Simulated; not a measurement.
**How settings change the result for liquid Al at 1500 K (239 atoms)**

One fixed geometry of liquid Al at 1500 K (239 atoms) is solved on a ladder of settings. A setting counts as converged where the r.m.s. difference of forces stays under 1 % of the r.m.s. force.

Calculated with the unnamed code; Kohn-Sham DFT, PBE, PAW (set soft_2), plane waves.

This is a report of a sequence of runs, with most program output left out.

## 1. Set-up

The cell holds 239 atoms: 239 Al. Its edges and angles: a = 16.808 Å, b = 16.808 Å, c = 16.808 Å, α = 90.0°, β = 90.0°, γ = 90.0°. 239 atoms (239 Al) placed at random at 2.39 g/cm³, melted at 1500 K for 10 ps at fixed volume with the Finnis-Sinclair Al potential (Mendelev, file Al_mm.eam.fs of the LAMMPS distribution). Snapshot at the end of a hold of 10 ps at 1500 K and zero pressure.

Before any run, some limits are plain. The network of bonds at the start is that of the classical potential that made the cell, and needn't be the one that DFT or experiment would give. The electron count is odd and the run has no spin polarisation, so levels at the top are partly filled by construction. Sampling is at Γ alone, for a cell whose shortest periodic width is 17 Å.

## 2. Plane-wave single point

This run is the reference for what follows, at a cutoff of 420 eV.

input.yaml

```yaml
crystal:
  lattice:
    - [16.80831, 0.0, 0.0]
    - [0.0, 16.80831, 0.0]
    - [0.0, 0.0, 16.80831]
  atoms:
    - { symbol: Al, position: [0.69826, 0.85093, 0.69428] }
    - { symbol: Al, position: [0.44134, 0.48519, 0.88667] }
    - { symbol: Al, position: [0.6292, 0.18088, 0.3906] }
    - { symbol: Al, position: [0.93735, 0.64912, 0.57017] }
    - { symbol: Al, position: [0.66573, 0.54103, 0.25441] }
    - { symbol: Al, position: [0.16209, 0.20474, 0.54098] }
    - { symbol: Al, position: [0.64588, 0.01982, 0.36429] }
    - { symbol: Al, position: [0.63391, 0.51458, 0.12016] }
    - { symbol: Al, position: [0.41621, 0.03732, 0.72115] }
    - { symbol: Al, position: [0.87104, 0.53588, 0.86216] }
    - { symbol: Al, position: [0.05724, 0.0863, 0.16202] }
    - { symbol: Al, position: [0.18584, 0.24355, 0.26381] }
    - { symbol: Al, position: [0.26349, 0.74144, 0.31268] }
    - { symbol: Al, position: [0.04795, 0.42117, 0.69806] }
    - { symbol: Al, position: [0.51279, 0.22337, 0.83771] }
    - { symbol: Al, position: [0.35163, 0.67661, 0.4223] }
    - { symbol: Al, position: [0.71734, 0.36602, 0.5391] }
    - { symbol: Al, position: [0.253, 0.33961, 0.40123] }
    - { symbol: Al, position: [0.84459, 0.8709, 0.98377] }
    - { symbol: Al, position: [0.39358, 0.13713, 0.94935] }
    - { symbol: Al, position: [0.46544, 0.0036, 0.11073] }
    - { symbol: Al, position: [0.93008, 0.09278, 0.0783] }
    - { symbol: Al, position: [0.56514, 0.27128, 0.25808] }
    - { symbol: Al, position: [0.73951, 0.0392, 0.07711] }
    - { symbol: Al, position: [0.76041, 0.73692, 0.63763] }
    - { symbol: Al, position: [0.92346, 0.40703, 0.77975] }
    - { symbol: Al, position: [0.03318, 0.2589, 0.75732] }
    - { symbol: Al, position: [0.79498, 0.36769, 0.66825] }
    - { symbol: Al, position: [0.14265, 0.05572, 0.97858] }
    - { symbol: Al, position: [0.82938, 0.55856, 0.61006] }
    - { symbol: Al, position: [0.91531, 0.32594, 0.39344] }
    - { symbol: Al, position: [0.90266, 0.33161, 0.21881] }
    [... 201 atom lines left out ...]
    - { symbol: Al, position: [0.0186, 0.11291, 0.72312] }
    - { symbol: Al, position: [0.36977, 0.84836, 0.84269] }
    - { symbol: Al, position: [0.73673, 0.60605, 0.4771] }
    - { symbol: Al, position: [0.48278, 0.51727, 0.17768] }
    - { symbol: Al, position: [0.83655, 0.15306, 0.19272] }
    - { symbol: Al, position: [0.77029, 0.00491, 0.23833] }
kpoints:
  mp_grid: { grid: [1, 1, 1] }
hamiltonian:
  xc: pbe
scf:
  occupations: { method: cold, width: 0.15 }
output:
  forces: true
  stress: true
  populations: true
  dos:
    method: { smearing: { sigma: 0.15 } }
    de: 0.1
    projected: { site_lists: { Al: [Al] } }
  eigenvalues: true
  write_density: true
  write_potential: true
  volumetric_format: npy
```

Run with:

```sh
> dft run input.yaml --threads 4 --pin off --max-ram 15872MiB --backend cpu --events-out ev --progress --plain --runs-dir out
```

Elapsed: 2.4 min, on 4 threads of Arm Neoverse V2, shared host; peak memory 6.8 GiB.

The run gave:

* free energy: -128366.2413 eV
* free energy per atom: -537.0972 eV/atom
* SCF cycles: 9
* pressure: 1.85 GPa
* r.m.s. force component: 0.9834 eV/Å
* longest force: 5.688 eV/Å
* Fermi energy: 5.863 eV
* levels partly filled by over 2 per cent: 18
* spilling of the projection: 0.01231

The r.m.s. force component of 0.98 eV/Å and the pressure of 1.8 GPa set the scale for the differences below.

## 3. Spin polarised

Spin is switched on, but no starting moments are typed.

input.yaml, the sections that differ from step 2:

```yaml
scf:
  occupations: { method: cold, width: 0.15 }
  lower_state_search: "off"
output:
  forces: true
  stress: true
  populations: true
  dos:
    method: { smearing: { sigma: 0.08 } }
    de: 0.1
    projected: { site_lists: { Al: [Al] } }
  eigenvalues: true
magnetization:
  spin_polarized: true
# crystal, kpoints, hamiltonian: as in step 2
```

Run time: 5.7 min. Hardware: 4 threads; peak memory 11 GiB; 22 min of CPU time.

The program notes that spin was on with no starting moments and the stability of the SCF solution was not settled.

Keys that differ from the reference: magnetization.spin_polarized = true and scf.lower_state_search = "off".

Forces differ from the reference by 0.004 meV/Å r.m.s., 4.0e-4 % of their size. It took 5.7 min and 14 cycles; the reference's time can't be set against it, since the two runs asked for unlike analyses. The run ended on the unpolarised solution; from a start without moments that doesn't show that none is preferred.

Numbers from this run:

```yaml
free_energy: -128366.2413 eV
free_energy_per_atom: -537.0972 eV/atom
scf_cycles: 14
pressure: 1.85 GPa
r_m_s_force_component: 0.9834 eV/Å
longest_force: 5.688 eV/Å
fermi_energy: 5.863 eV
levels_partly_filled_by_over_2_per_cent: 36
spilling_of_the_projection: 0.01231
```

Length of the force by element and coordination:

| element | coordination | atoms | mean length of the force (eV/Å) | spread | least | most |
| --- | --- | --- | --- | --- | --- | --- |
| Al | all | 239 | 1.44 | 0.908 | 0.159 | 5.69 |
| Al | 8 | 7 | 1.25 | 0.710 | 0.314 | 2.48 |
| Al | 9 | 24 | 1.38 | 0.837 | 0.453 | 4.22 |
| Al | 10 | 50 | 1.38 | 0.787 | 0.172 | 3.04 |
| Al | 11 | 71 | 1.41 | 0.761 | 0.196 | 3.66 |
| Al | 12 | 55 | 1.55 | 1.00 | 0.159 | 4.34 |
| Al | 13 | 27 | 1.53 | 1.13 | 0.354 | 5.69 |
| Al | 14 | 5 | 1.35 | 1.67 | 0.294 | 4.67 |

The mean of these charges, 0.037 e, is only the charge that the projection spills.

Löwdin charges by element and coordination (they lack the spilled electrons, 0.037 e an atom on average):

| element | coordination | atoms | mean charge (e) | spread | least | most |
| --- | --- | --- | --- | --- | --- | --- |
| Al | all | 239 | 0.0369 | 0.0565 | -0.144 | 0.176 |
| Al | 8 | 7 | 0.0267 | 0.0656 | -0.0779 | 0.139 |
| Al | 9 | 24 | 4.0e-4 | 0.044 | -0.0607 | 0.119 |
| Al | 10 | 50 | 0.0105 | 0.0665 | -0.144 | 0.138 |
| Al | 11 | 71 | 0.0364 | 0.048 | -0.0941 | 0.132 |
| Al | 12 | 55 | 0.0554 | 0.0437 | -0.0589 | 0.151 |
| Al | 13 | 27 | 0.073 | 0.044 | -0.0298 | 0.176 |
| Al | 14 | 5 | 0.101 | 0.023 | 0.06 | 0.127 |

States in the cell by windows of 0.5 eV, zero at the Fermi level; the larger projections on atomic orbitals stand beside the total:

| from (eV) | to (eV) | total up | total down | Al p | Al s |
| --- | --- | --- | --- | --- | --- |
| -10 | -9.5 | 5.6 | 5.6 | 4.4 | 6.9 |
| -9.5 | -9 | 8.7 | 8.7 | 8.1 | 9.2 |
| -9 | -8.5 | 8.1 | 8.1 | 8.4 | 7.9 |
| -8.5 | -8 | 8.5 | 8.5 | 9.5 | 7.4 |
| -8 | -7.5 | 14.0 | 14.0 | 16.5 | 11.5 |
| -7.5 | -7 | 16.1 | 16.1 | 19.4 | 12.8 |
| -7 | -6.5 | 14.0 | 14.0 | 17.1 | 10.7 |
| -6.5 | -6 | 10.2 | 10.2 | 12.4 | 7.8 |
| -6 | -5.5 | 17.3 | 17.3 | 21.2 | 13.3 |
| -5.5 | -5 | 20.9 | 20.9 | 26.2 | 15.4 |
| -5 | -4.5 | 20.0 | 20.0 | 25.7 | 14.0 |
| -4.5 | -4 | 19.1 | 19.1 | 25.3 | 12.5 |
| -4 | -3.5 | 18.6 | 18.6 | 25.5 | 11.4 |
| -3.5 | -3 | 22.9 | 22.9 | 32.5 | 13.0 |
| -3 | -2.5 | 26.2 | 26.2 | 38.7 | 13.2 |
| -2.5 | -2 | 18.3 | 18.3 | 27.7 | 8.4 |
| -2 | -1.5 | 20.8 | 20.8 | 31.3 | 9.6 |
| -1.5 | -1 | 30.7 | 30.7 | 44.2 | 15.8 |
| -1 | -0.5 | 28.6 | 28.6 | 40.9 | 14.7 |
| -0.5 | 0 | 29.2 | 29.2 | 41.9 | 14.4 |
| 0 | 0.5 | 28.6 | 28.6 | 40.4 | 14.3 |
| 0.5 | 1 | 30.0 | 30.0 | 41.8 | 15.1 |
| 1 | 1.5 | 26.3 | 26.3 | 36.3 | 12.8 |
| 1.5 | 2 | 21.6 | 21.6 | 30.6 | 9.3 |
| 2 | 2.5 | 27.2 | 27.2 | 38.7 | 10.8 |
| 2.5 | 3 | 33.8 | 33.8 | 47.0 | 13.5 |

The curve was stored every 0.100 eV, coarse against its broadening of 0.08 eV, so these counts are rough.

Between -11 and -10 eV lie 3 more states.

The levels nearest the highest filled one (over half full), pooled over k-points and spins:

| level less the highest filled one (eV) | occupation |
| --- | --- |
| -0.0342 | 0.756 |
| -0.0342 | 0.756 |
| -0.0173 | 0.674 |
| -0.0173 | 0.674 |
| 0 | 0.587 |
| 0 | 0.587 |
| 0.0177 | 0.499 |
| 0.0177 | 0.499 |
| 0.0268 | 0.455 |
| 0.0268 | 0.455 |
| 0.0554 | 0.327 |
| 0.0554 | 0.327 |

## 4. Cutoff 200 eV

The basis is cut, and this run measures the price in accuracy. It goes from 420 to 200 eV.

Changes to input.yaml since step 3:

```diff
@@ -13,3 +13,2 @@
   occupations: { method: cold, width: 0.15 }
-  lower_state_search: "off"
 output:
@@ -23,3 +22,3 @@
   eigenvalues: true
-magnetization:
-  spin_polarized: true
+basis:
+  ecutwfc: "200 eV"
```

Wall time 50 s (4 threads); peak memory 2.6 GiB; 3.2 min of CPU time.

The program notes that the cutoff lies under the one recommended for these potentials.

Forces differ from the reference by 106 meV/Å r.m.s., 11 % of their size, far over a tolerance of 1 %; the energy by +258 meV/atom and the pressure by +2.1 GPa. The setting is coarser than the default on purpose.

## 5. Support functions medium

With localised support functions most steps grow linearly with size, though the diagonalisation grows faster unless the density matrix is cut; this run measures error and cost at this size.

This step: Kohn-Sham DFT, PBE, PAW (set soft_2), localised support functions (medium) (unnamed code).

input.yaml, the sections that differ from step 4:

```yaml
scf:
  occupations: { method: cold, width: 0.15 }
  eigensolver: { kind: { support_functions: { accuracy: medium } } }
  mixing: { beta: 0.4 }
  max_iter: 150
output:
  forces: true
  stress: true
  populations: true
  dos:
    method: { smearing: { sigma: 0.08 } }
    de: 0.1
    projected: { site_lists: { Al: [Al] } }
# crystal, kpoints, hamiltonian: as in step 4
# basis: removed
```

Elapsed: 2.8 min, on 4 threads; peak memory 5.1 GiB.

The program notes that the band table was not solved further than the SCF left it and it switched symmetry off.

Keys that differ from the reference: support_functions.accuracy = "medium", scf.max_iter = 150 and scf.mixing.beta = 0.4.

Forces differ from the reference by 0.32 meV/Å r.m.s., 0.033 % of their size, well within a tolerance of 1 %; the energy by -0.60 meV/atom.

## 6. Functional BLYP

BLYP pairs Becke exchange with LYP correlation, a common choice for molecules and liquids; it tends to underbind solids.

This step: Kohn-Sham DFT, BLYP, PAW (set soft_2), plane waves (unnamed code).

input.yaml, the sections that differ from step 5:

```yaml
hamiltonian:
  xc: blyp
scf:
  occupations: { method: cold, width: 0.15 }
output:
  forces: true
  stress: true
  populations: intrinsic
  dos:
    method: { smearing: { sigma: 0.08 } }
    de: 0.1
    projected: { site_lists: { Al: [Al] } }
  eigenvalues: true
# crystal, kpoints: as in step 5
```

The job ended after 2.3 min (4 threads; peak memory 6.8 GiB).

Forces differ from the reference by 97 meV/Å r.m.s., 9.9 % of their size; the pressure by +3.3 GPa.

## 7. Functional r2SCAN (500 eV)

The meta-GGA r2SCAN uses the kinetic energy density as well as the density and its gradient. Besides, the cutoff goes from 420 to 500 eV.

This step: Kohn-Sham DFT, r2SCAN, PAW (set soft_2), plane waves (unnamed code).

input.yaml, the sections that differ from step 6:

```yaml
hamiltonian:
  xc: r2scan
output:
  forces: true
  stress: true
  populations: true
  dos:
    method: { smearing: { sigma: 0.1 } }
    de: 0.1
    projected: { site_lists: { Al: [Al] } }
  eigenvalues: true
# crystal, kpoints, scf: as in step 6
```

Run time: 4.7 min. Hardware: 4 threads; peak memory 13 GiB.

The program notes that it cut back its work space to fit the memory limit.

Forces differ from the reference by 52 meV/Å r.m.s., 5.3 % of their size; the pressure by -1.4 GPa. It took 4.7 min and 8 cycles; the reference's time can't be set against it, since the two runs asked for unlike analyses.

## 8. Dispersion D4

Semilocal functionals miss long-range dispersion, so a term for it is added. Such a term doesn't depend on the density, so the levels stay.

This step: Kohn-Sham DFT, PBE+D4, PAW (set soft_2), plane waves (unnamed code).

input.yaml, the sections that differ from step 7:

```yaml
hamiltonian:
  xc: pbe
  dispersion: d4
output:
  forces: true
  stress: true
  populations: intrinsic
  dos:
    method: { smearing: { sigma: 0.15 } }
    de: 0.1
    projected: { site_lists: { Al: [Al] } }
  eigenvalues: true
# crystal, kpoints, scf: as in step 7
```

The job ended after 2.5 min (4 threads; peak memory 6.8 GiB; 9.9 min of CPU time).

The program notes that the dispersion model switches parameters near this geometry.

Forces differ from the reference by 36 meV/Å r.m.s., 3.6 % of their size; the pressure by -2.2 GPa. The program warns that the dispersion model switches parameters near this geometry, so part of the change in forces and pressure may be an artefact.

## 9. Cutoff 300 eV

The basis is cut, and this run measures the price in accuracy. It goes from 420 to 300 eV.

This step: Kohn-Sham DFT, PBE, PAW (set soft_2), plane waves (unnamed code).

Changes to input.yaml since step 8:

```diff
@@ -11,3 +11,2 @@
   xc: pbe
-  dispersion: d4
 scf:
@@ -23 +22,3 @@
   eigenvalues: true
+basis:
+  ecutwfc: "300 eV"
```

Run time: 92 s. Hardware: 4 threads; peak memory 4.3 GiB; 5.9 min of CPU time.

Forces differ from the reference by 12 meV/Å r.m.s., 1.3 % of their size, over a tolerance of 1 %; the energy by +30 meV/atom and the pressure by +0.23 GPa. The setting is coarser than the default on purpose.

## 10. Support functions high

The cell is solved in localised support functions.

This step: Kohn-Sham DFT, PBE, PAW (set soft_2), localised support functions (high) (unnamed code).

input.yaml, the sections that differ from step 9:

```yaml
scf:
  occupations: { method: cold, width: 0.15 }
  eigensolver: { kind: { support_functions: { accuracy: high } } }
  mixing: { beta: 0.4 }
  max_iter: 150
output:
  forces: true
  stress: true
  populations: true
  dos:
    method: { smearing: { sigma: 0.1 } }
    de: 0.1
    projected: { site_lists: { Al: [Al] } }
# crystal, kpoints, hamiltonian: as in step 9
# basis: removed
```

Elapsed: 11 min, on 4 threads; peak memory 11 GiB; 44 min of CPU time.

Keys that differ from the reference: support_functions.accuracy = "high", scf.max_iter = 150 and scf.mixing.beta = 0.4.

Forces differ from the reference by 0.21 meV/Å r.m.s., 0.022 % of their size, well within a tolerance of 1 %; the energy by -0.60 meV/atom. It took 11 min and 18 cycles; the reference's time can't be set against it, since the two runs asked for unlike analyses.

## 11. Changed: basis.ecutrho_ratio = 8

Changed here: basis.ecutrho_ratio = 8.

This step: Kohn-Sham DFT, PBE, PAW (set soft_2), plane waves (unnamed code).

input.yaml, the sections that differ from step 10:

```yaml
scf:
  occupations: { method: cold, width: 0.15 }
output:
  forces: true
  stress: true
  populations: true
  dos:
    method: { smearing: { sigma: 0.1 } }
    de: 0.1
    projected: { site_lists: { Al: [Al] } }
  eigenvalues: true
basis:
  ecutrho_ratio: 8
# crystal, kpoints, hamiltonian: as in step 10
```

Elapsed: 2.7 min, on 4 threads; peak memory 8.5 GiB.

Forces differ from the reference by 0.001 meV/Å r.m.s., 1.0e-4 % of their size. The change had no effect here: energy, forces and cycles are those of the reference.

## 12. What each setting buys

Each row is set against the plane-wave reference (Kohn-Sham DFT, PBE, PAW (set soft_2), plane waves; r.m.s. force component 0.983 eV/Å). Energies are set beside the reference only for runs with its functional, potentials and electron count. The program adds a Pulay correction for the finite basis to its stress, so pressure follows the cutoff otherwise than in a code without one. Times are for 4 threads of Arm Neoverse V2, shared host. The reference's time includes grids, which some other runs skip.

| run | Δ force, r.m.s. (meV/Å) | share of r.m.s. force (%) | Δ energy (meV/atom) | Δ pressure (GPa) | cycles | time | host memory (GiB) |
| --- | --- | --- | --- | --- | --- | --- | --- |
| reference | - | - | - | - | 9 | 2.4 min | 6.8 |
| spin polarised § | 0.004 | 4.0e-4 | 0 | 0 | 14 | 5.7 min | 11 |
| cutoff 200 eV | 106 | 10.8 | 258 | 2.11 | 10 | 50 s | 2.6 |
| support functions medium | 0.322 | 0.0327 | -0.601 | -0.0023 | 12 | 2.8 min | 5.1 |
| functional BLYP | 97.2 | 9.89 | - | 3.30 | 10 | 2.3 min | 6.8 |
| functional r2SCAN (500 eV) | 51.7 | 5.25 | - | -1.38 | 8 | 4.7 min | 13 |
| dispersion D4 ‡ | 35.6 | 3.62 | - | -2.19 | 9 | 2.5 min | 6.8 |
| cutoff 300 eV | 12.4 | 1.26 | 29.7 | 0.226 | 9 | 92 s | 4.3 |
| support functions high | 0.215 | 0.0219 | -0.603 | -0.0038 | 18 | 11 min | 11 |
| basis.ecutrho_ratio = 8 | 0.001 | 1.0e-4 | -6.0e-4 | 0 | 9 | 2.7 min | 8.5 |

‡ The program warns that the dispersion model switches parameters near this geometry, so part of these differences may be an artefact. § No starting moments were typed, so this run doesn't test for magnetism.

(Continued in part 2 of 2.)

[Logs are printed without paths, hosts, clocks, repeated set-up lines and the standing remarks that a program may print on its own settings, such as how far it seeks lower states.]

[Hosts, paths, dates, database ids (printed as entryN), source tags and the programs' standing remarks are cut or masked in the printed files.]
